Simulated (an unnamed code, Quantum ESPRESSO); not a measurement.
# Quantum ESPRESSO and the unnamed code on the carriers of NaMgI3 (invented, perovskite type), part 4 of 5

How far can the band-edge numbers of NaMgI3 (invented, perovskite type) be trusted? Compute them twice, with different programs.

Quantum ESPRESSO 7.5 and the unnamed code; DFT PBE, scalar-relativistic, plane waves, GBRV ultrasoft pseudopotentials (the session's first sound run).

So far. Step 4 (Effective masses, Quantum ESPRESSO): The refined gap is 1.179 eV, within a few meV of the value on the ground-state mesh. The valence top is threefold here, which spin–orbit coupling would split. Step 6 (Deformation potentials, Quantum ESPRESSO): One per cent more volume, by uniform scaling, moves the gap of 1.18 eV by -12 meV.

## Step 7: Zone-centre phonons and dielectric response, Quantum ESPRESSO

Polar scattering is set by the two dielectric constants and the longitudinal optical modes, which linear response at the zone centre gives.

This step: DFT PBE, scalar-relativistic, plane waves, GBRV ultrasoft pseudopotentials (Quantum ESPRESSO 7.5).

ph.in reads:

```
phonons
&inputph
   prefix = 'x'
   outdir = './tmp'
   fildyn = 'g.dyn'
   tr2_ph = 1.0d-16
   epsil = .true.
/
0.000000000 0.000000000 0.000000000
```

scf.in reads:

```
&control
   calculation = 'scf'
   prefix = 'x'
   outdir = './tmp'
   pseudo_dir = './pseudo'
   tprnfor = .true.
   tstress = .true.
/
&system
   ibrav = 0
   nat = 5
   ntyp = 3
   ecutwfc = 45.0
   ecutrho = 270.0
   occupations = 'fixed'
   nbnd = 22
/
&electrons
   conv_thr = 1.0d-12
   mixing_beta = 0.7
   electron_maxstep = 100
/
ATOMIC_SPECIES
 Na     22.9898  Na.upf
 Mg     24.3050  Mg.upf
 I     126.9045  I.upf
CELL_PARAMETERS angstrom
     5.815176115    0.000000000    0.000000000
     0.000000000    5.815176115    0.000000000
     0.000000000    0.000000000    5.815176115
ATOMIC_POSITIONS crystal
 Na     0.000000000   0.000000000   0.000000000
 Mg     0.500000000   0.500000000   0.500000000
 I      0.500000000   0.500000000   0.000000000
 I      0.500000000   0.000000000   0.500000000
 I      0.000000000   0.500000000   0.500000000
K_POINTS automatic
 4 4 4 0 0 0
```

Command:

```console
$ OMP_NUM_THREADS=1 mpirun -n 4 ph.x -nk 4 -in ph.in > ph.out
```

Log:

```text
[banner, memory and clock lines left out]
Program PHONON v.7.5

     ./tmp/x.save/

     IMPORTANT: XC functional enforced from input :
     Exchange-correlation= PBE
                           (   1   4   3   4   0   0   0)
     Any further DFT definition will be discarded
     Please, verify this is what you really want

     G-vector sticks info

     Check: negative core charge=   -0.000002
     Reading collected, re-writing distributed wavefunctions in ./tmp/

     Number and degeneracy of irreps per q-point
       N         xq(1)         xq(2)         xq(3)   N irreps
       1   0.000000000   0.000000000   0.000000000       5
        3   3   3   3   3

     Calculation of q =    0.0000000   0.0000000   0.0000000

     phonons

     bravais-lattice index     =            0
     lattice parameter (alat)  =      10.9891  a.u.
     unit-cell volume          =    1327.0437 (a.u.)^3
     number of atoms/cell      =            5
     number of atomic types    =            3
     kinetic-energy cut-off    =      45.0000  Ry
     charge density cut-off    =     270.0000  Ry
     convergence threshold     =      1.0E-16
     beta                      =       0.7000
     number of iterations used =            4
     Exchange-correlation= PBE
                           (   1   4   3   4   0   0   0)

     celldm(1)=   10.98909  celldm(2)=    0.00000  celldm(3)=    0.00000
     celldm(4)=    0.00000  celldm(5)=    0.00000  celldm(6)=    0.00000

     crystal axes: (cart. coord. in units of alat)
               a(1) = (  1.0000  0.0000  0.0000 )
               a(2) = (  0.0000  1.0000  0.0000 )
               a(3) = (  0.0000  0.0000  1.0000 )

     reciprocal axes: (cart. coord. in units 2 pi/alat)
               b(1) = (  1.0000  0.0000  0.0000 )
               b(2) = (  0.0000  1.0000  0.0000 )
               b(3) = (  0.0000  0.0000  1.0000 )

     Atoms inside the unit cell:

     Cartesian axes

     site n.  atom      mass           positions (alat units)
        1  Na     22.9898   tau(    1) = (    0.00000    0.00000    0.00000  )
        2  Mg     24.3050   tau(    2) = (    0.50000    0.50000    0.50000  )
        3  I     126.9045   tau(    3) = (    0.50000    0.50000    0.00000  )
        4  I     126.9045   tau(    4) = (    0.50000    0.00000    0.50000  )
        5  I     126.9045   tau(    5) = (    0.00000    0.50000    0.50000  )

     Computing dynamical matrix for
                    q = (   0.0000000   0.0000000   0.0000000 )

     49 Sym.Ops. (with q -> -q+G )

     G cutoff =  825.9001  (  99561 G-vectors)     FFT grid: ( 60, 60, 60)
     G cutoff =  550.6001  (  54339 G-vectors)  smooth grid: ( 48, 48, 48)
     number of k points=    10
                       cart. coord. in units 2pi/alat
        k(    1) = (   0.0000000   0.0000000   0.0000000), wk =   0.0312500
        k(    2) = (   0.0000000   0.0000000   0.2500000), wk =   0.1875000
        k(    3) = (   0.0000000   0.0000000  -0.5000000), wk =   0.0937500
        k(    4) = (   0.0000000   0.2500000   0.2500000), wk =   0.3750000
        k(    5) = (   0.0000000   0.2500000  -0.5000000), wk =   0.3750000
        k(    6) = (   0.0000000  -0.5000000  -0.5000000), wk =   0.0937500
        k(    7) = (   0.2500000   0.2500000   0.2500000), wk =   0.2500000
        k(    8) = (   0.2500000   0.2500000  -0.5000000), wk =   0.3750000
        k(    9) = (   0.2500000  -0.5000000  -0.5000000), wk =   0.1875000
        k(   10) = (  -0.5000000  -0.5000000  -0.5000000), wk =   0.0312500

     PseudoPot. # 1 for Na read from file:
     ./pseudo/Na.upf
     Pseudo is Ultrasoft, Zval =  9.0
     Using radial grid of  819 points,  5 beta functions with:
                l(1) =   0
                l(2) =   0
                l(3) =   1
                l(4) =   1
                l(5) =   2
     Q(r) pseudized with  8 coefficients,  rinner =    1.250   1.250   1.250
                                                       1.250   1.250

     PseudoPot. # 2 for Mg read from file:
     ./pseudo/Mg.upf
     Pseudo is Ultrasoft, Zval = 10.0
     Using radial grid of  821 points,  7 beta functions with:
                l(1) =   0
                l(2) =   0
                l(3) =   0
                l(4) =   1
                l(5) =   1
                l(6) =   2
                l(7) =   2
     Q(r) pseudized with  8 coefficients,  rinner =    1.200   1.200   1.200
                                                       1.200   1.200

     PseudoPot. # 3 for I  read from file:
     ./pseudo/I.upf
     Pseudo is Ultrasoft + core correction, Zval =  7.0
     Using radial grid of  893 points,  6 beta functions with:
                l(1) =   0
                l(2) =   0
                l(3) =   1
                l(4) =   1
                l(5) =   2
                l(6) =   2
     Q(r) pseudized with  8 coefficients,  rinner =    1.500   1.500   1.500
                                                       1.500   1.500

     Mode symmetry, O_h (m-3m)  point group:

     Electric field:
     Dielectric constant
     Born effective charges as d Force / d E

     Atomic displacements:
     There are    5 irreducible representations

     Representation     1      3 modes -  To be done

     Representation     2      3 modes -  To be done

     Representation     3      3 modes -  To be done

     Representation     4      3 modes -  To be done

     Representation     5      3 modes -  To be done

     Alpha used in Ewald sum =   2.5000

     Electric Fields Calculation

      thresh= 1.000E-02 alpha_mix =  0.700 |ddv_scf|^2 =  1.393E-07

      thresh= 3.733E-05 alpha_mix =  0.700 |ddv_scf|^2 =  1.377E-08

      thresh= 1.174E-05 alpha_mix =  0.700 |ddv_scf|^2 =  1.385E-09

      thresh= 3.721E-06 alpha_mix =  0.700 |ddv_scf|^2 =  3.933E-10

      thresh= 1.983E-06 alpha_mix =  0.700 |ddv_scf|^2 =  1.036E-12

      thresh= 1.018E-07 alpha_mix =  0.700 |ddv_scf|^2 =  9.148E-15

      thresh= 9.564E-09 alpha_mix =  0.700 |ddv_scf|^2 =  7.508E-16

      thresh= 2.740E-09 alpha_mix =  0.700 |ddv_scf|^2 =  6.561E-18

     End of electric fields calculation

          Dielectric constant in cartesian axis

          (       4.008667438       0.000000000       0.000000000 )
          (       0.000000000       4.008667438       0.000000000 )
          (       0.000000000       0.000000000       4.008667438 )

          Effective charges (d Force / dE) in cartesian axis without acoustic sum rule applied (asr)

           atom    1  Na    Mean Z*:        1.45531
      Ex  (        1.45531        0.00000        0.00000 )
      Ey  (        0.00000        1.45531        0.00000 )
      Ez  (        0.00000        0.00000        1.45531 )
           atom    2  Mg    Mean Z*:        2.71303
[...]
Ey  (        0.00000       -0.83844        0.00000 )
      Ez  (        0.00000        0.00000       -0.83844 )

          Effective charges Sum: Mean:       -0.04777
             -0.04777        0.00000        0.00000
              0.00000       -0.04777        0.00000
              0.00000        0.00000       -0.04777

          Effective charges (d Force / dE) in cartesian axis with asr applied:
           atom    1  Na    Mean Z*:        1.46487
      E*x (        1.46487        0.00000        0.00000 )
      E*y (        0.00000        1.46487        0.00000 )
      E*z (        0.00000        0.00000        1.46487 )
           atom    2  Mg    Mean Z*:        2.72259
      E*x (        2.72259        0.00000        0.00000 )
      E*y (        0.00000        2.72259        0.00000 )
      E*z (        0.00000        0.00000        2.72259 )
           atom    3  I     Mean Z*:       -1.39582
      E*x (       -0.82888        0.00000        0.00000 )
      E*y (        0.00000       -0.82888        0.00000 )
      E*z (        0.00000        0.00000       -2.52969 )
           atom    4  I     Mean Z*:       -1.39582
      E*x (       -0.82888        0.00000        0.00000 )
      E*y (        0.00000       -2.52969        0.00000 )
      E*z (        0.00000        0.00000       -0.82888 )
           atom    5  I     Mean Z*:       -1.39582
      E*x (       -2.52969        0.00000        0.00000 )
      E*y (        0.00000       -0.82888        0.00000 )
      E*z (        0.00000        0.00000       -0.82888 )

     Representation #   1 modes #   1   2   3

     Self-consistent Calculation

      thresh= 1.000E-02 alpha_mix =  0.700 |ddv_scf|^2 =  3.764E-08

      thresh= 1.940E-05 alpha_mix =  0.700 |ddv_scf|^2 =  2.229E-08

      thresh= 1.493E-05 alpha_mix =  0.700 |ddv_scf|^2 =  1.364E-10

      thresh= 1.168E-06 alpha_mix =  0.700 |ddv_scf|^2 =  5.972E-12

      thresh= 2.444E-07 alpha_mix =  0.700 |ddv_scf|^2 =  2.037E-13

      thresh= 4.513E-08 alpha_mix =  0.700 |ddv_scf|^2 =  2.130E-15

      thresh= 4.615E-09 alpha_mix =  0.700 |ddv_scf|^2 =  6.305E-17

     End of self-consistent calculation

     Convergence has been achieved

     Representation #   2 modes #   4   5   6

     Self-consistent Calculation

      thresh= 1.000E-02 alpha_mix =  0.700 |ddv_scf|^2 =  3.423E-07

[...]
End of self-consistent calculation

     Convergence has been achieved

     Representation #   3 modes #   7   8   9

     Self-consistent Calculation

[...]
End of self-consistent calculation

     Convergence has been achieved

     Representation #   4 modes #  10  11  12

     Self-consistent Calculation

[...]
thresh= 5.451E-09 alpha_mix =  0.700 |ddv_scf|^2 =  3.074E-16

      thresh= 1.753E-09 alpha_mix =  0.700 |ddv_scf|^2 =  6.480E-18

     End of self-consistent calculation

     Convergence has been achieved

     Representation #   5 modes #  13  14  15

     Self-consistent Calculation

      thresh= 1.000E-02 alpha_mix =  0.700 |ddv_scf|^2 =  1.200E-08

      thresh= 1.095E-05 alpha_mix =  0.700 |ddv_scf|^2 =  8.664E-10

      thresh= 2.943E-06 alpha_mix =  0.700 |ddv_scf|^2 =  6.811E-11

      thresh= 8.253E-07 alpha_mix =  0.700 |ddv_scf|^2 =  7.600E-13

      thresh= 8.718E-08 alpha_mix =  0.700 |ddv_scf|^2 =  1.103E-15

      thresh= 3.322E-09 alpha_mix =  0.700 |ddv_scf|^2 =  1.945E-17

     End of self-consistent calculation

     Convergence has been achieved

     Number of q in the star =    1
     List of q in the star:
          1   0.000000000   0.000000000   0.000000000

          Dielectric constant in cartesian axis

          (       4.008667438       0.000000000       0.000000000 )
          (       0.000000000       4.008667438       0.000000000 )
          (       0.000000000       0.000000000       4.008667438 )

          Effective charges (d Force / dE) in cartesian axis without acoustic sum rule applied (asr)

           atom    1  Na    Mean Z*:        1.45531
      Ex  (        1.45531        0.00000        0.00000 )
      Ey  (        0.00000        1.45531        0.00000 )
      Ez  (        0.00000        0.00000        1.45531 )
           atom    2  Mg    Mean Z*:        2.71303
      Ex  (        2.71303        0.00000        0.00000 )
      Ey  (        0.00000        2.71303        0.00000 )
      Ez  (        0.00000        0.00000        2.71303 )
           atom    3  I     Mean Z*:       -1.40537
      Ex  (       -0.83844        0.00000        0.00000 )
      Ey  (        0.00000       -0.83844        0.00000 )
      Ez  (        0.00000        0.00000       -2.53925 )
           atom    4  I     Mean Z*:       -1.40537
      Ex  (       -0.83844        0.00000        0.00000 )
      Ey  (        0.00000       -2.53925        0.00000 )
      Ez  (        0.00000        0.00000       -0.83844 )
           atom    5  I     Mean Z*:       -1.40537
      Ex  (       -2.53925        0.00000        0.00000 )
      Ey  (        0.00000       -0.83844        0.00000 )
      Ez  (        0.00000        0.00000       -0.83844 )

          Effective charges Sum: Mean:       -0.04777
             -0.04777        0.00000        0.00000
              0.00000       -0.04777        0.00000
              0.00000        0.00000       -0.04777

          Effective charges (d Force / dE) in cartesian axis with asr applied:
           atom    1  Na    Mean Z*:        1.46487
      E*x (        1.46487        0.00000        0.00000 )
      E*y (        0.00000        1.46487        0.00000 )
      E*z (        0.00000        0.00000        1.46487 )
           atom    2  Mg    Mean Z*:        2.72259
      E*x (        2.72259        0.00000        0.00000 )
      E*y (        0.00000        2.72259        0.00000 )
      E*z (        0.00000        0.00000        2.72259 )
           atom    3  I     Mean Z*:       -1.39582
      E*x (       -0.82888        0.00000        0.00000 )
      E*y (        0.00000       -0.82888        0.00000 )
      E*z (        0.00000        0.00000       -2.52969 )
           atom    4  I     Mean Z*:       -1.39582
      E*x (       -0.82888        0.00000        0.00000 )
      E*y (        0.00000       -2.52969        0.00000 )
      E*z (        0.00000        0.00000       -0.82888 )
           atom    5  I     Mean Z*:       -1.39582
      E*x (       -2.52969        0.00000        0.00000 )
      E*y (        0.00000       -0.82888        0.00000 )
      E*z (        0.00000        0.00000       -0.82888 )

     Diagonalizing the dynamical matrix

     q = (    0.000000000   0.000000000   0.000000000 )

 **************************************************************************
     freq (    1) =      -2.413591 [THz] =     -80.508742 [cm-1]
     freq (    2) =      -2.413591 [THz] =     -80.508742 [cm-1]
     freq (    3) =      -2.413591 [THz] =     -80.508742 [cm-1]
     freq (    4) =      -0.238028 [THz] =      -7.939765 [cm-1]
     freq (    5) =      -0.238028 [THz] =      -7.939765 [cm-1]
     freq (    6) =      -0.238028 [THz] =      -7.939765 [cm-1]
     freq (    7) =      -0.071852 [THz] =      -2.396724 [cm-1]
     freq (    8) =      -0.071852 [THz] =      -2.396724 [cm-1]
     freq (    9) =      -0.071852 [THz] =      -2.396724 [cm-1]
     freq (   10) =       1.574947 [THz] =      52.534562 [cm-1]
     freq (   11) =       1.574947 [THz] =      52.534562 [cm-1]
     freq (   12) =       1.574947 [THz] =      52.534562 [cm-1]
     freq (   13) =       4.648750 [THz] =     155.065599 [cm-1]
     freq (   14) =       4.648750 [THz] =     155.065599 [cm-1]
     freq (   15) =       4.648750 [THz] =     155.065599 [cm-1]
 **************************************************************************

     Mode symmetry, O_h (m-3m)  point group:

     freq (   1-   3) =        -80.5  [cm-1]   --> T_1u G_15  G_4- I
     freq (   4-   6) =         -7.9  [cm-1]   --> T_2u G_25  G_5-
     freq (   7-   9) =         -2.4  [cm-1]   --> T_1u G_15  G_4- I
     freq (  10-  12) =         52.5  [cm-1]   --> T_1u G_15  G_4- I
     freq (  13-  15) =        155.1  [cm-1]   --> T_1u G_15  G_4- I
```

Hardware: 4 MPI ranks of Intel Xeon Platinum 8488C (Sapphire Rapids), shared host.

ε∞:

```
4.01 0.00 0.00
0.00 4.01 0.00
0.00 0.00 4.01
```

Born charge (rows field, columns displacement), before the sum rule (e), principal values of the symmetric part by kind of site:

```tsv
atom	atoms with these values	low	middle	high	mean
Na1	1	1.46	1.46	1.46	1.46
Mg2	1	2.71	2.71	2.71	2.71
I3	3	-2.54	-0.84	-0.84	-1.41
```

In full for I3:

```
-0.84  0.00  0.00
 0.00 -0.84  0.00
 0.00  0.00 -2.54
```

Normalised displacements of the dynamical-matrix file; no sum rule. The modes at Γ (shares of kinetic energy by element, %) (negative means imaginary):

```tsv
mode	frequency (cm⁻¹)	symmetry	Na %	Mg %	I %
1	-80.5	T_1u G_15 G_4- I	93	0	7
2	-80.5	T_1u G_15 G_4- I	93	0	7
3	-80.5	T_1u G_15 G_4- I	93	0	7
4	-7.9	T_2u G_25 G_5-	0	0	100
5	-7.9	T_2u G_25 G_5-	0	0	100
6	-7.9	T_2u G_25 G_5-	0	0	100
7	-2.4	T_1u G_15 G_4- I	5	6	89
8	-2.4	T_1u G_15 G_4- I	5	6	89
9	-2.4	T_1u G_15 G_4- I	5	6	89
10	52.5	T_1u G_15 G_4- I	3	28	69
11	52.5	T_1u G_15 G_4- I	3	28	69
12	52.5	T_1u G_15 G_4- I	3	28	69
13	155.1	T_1u G_15 G_4- I	0	66	34
14	155.1	T_1u G_15 G_4- I	0	66	34
15	155.1	T_1u G_15 G_4- I	0	66	34
```

Displacements in mode 3 (-80.5 cm⁻¹), the largest set to 1:
```
Na1 -0.04 -0.01  1.00
Mg2  0.00  0.00  0.03
I3   0.00  0.00 -0.01
I4   0.00  0.00 -0.08
I5   0.00  0.00 -0.08
```

Displacements in mode 14 (155.1 cm⁻¹), the largest set to 1:
```
Na1  0.00  0.00  0.00
Mg2  0.00  0.00  1.00
I3   0.00  0.00 -0.30
I4   0.00  0.00  0.06
I5   0.00  0.00  0.06
```

The ε∞ is isotropic, 4.01. Mean Born charge (rows field, columns displacement), before the sum rule: Na1 1.46, Mg2 2.71, I3 -1.41 e.

(Continued in part 5 of 5.)

[Launcher and loader lines and one remark on files are left out of these logs.]

[Logs are printed without paths, hosts, clocks, repeated set-up lines and the standing remarks that a program may print on its own settings, such as how far it seeks lower states.]

[Hosts, paths, dates, database ids (printed as entryN), source tags and the programs' standing remarks are cut or masked in the printed files.]
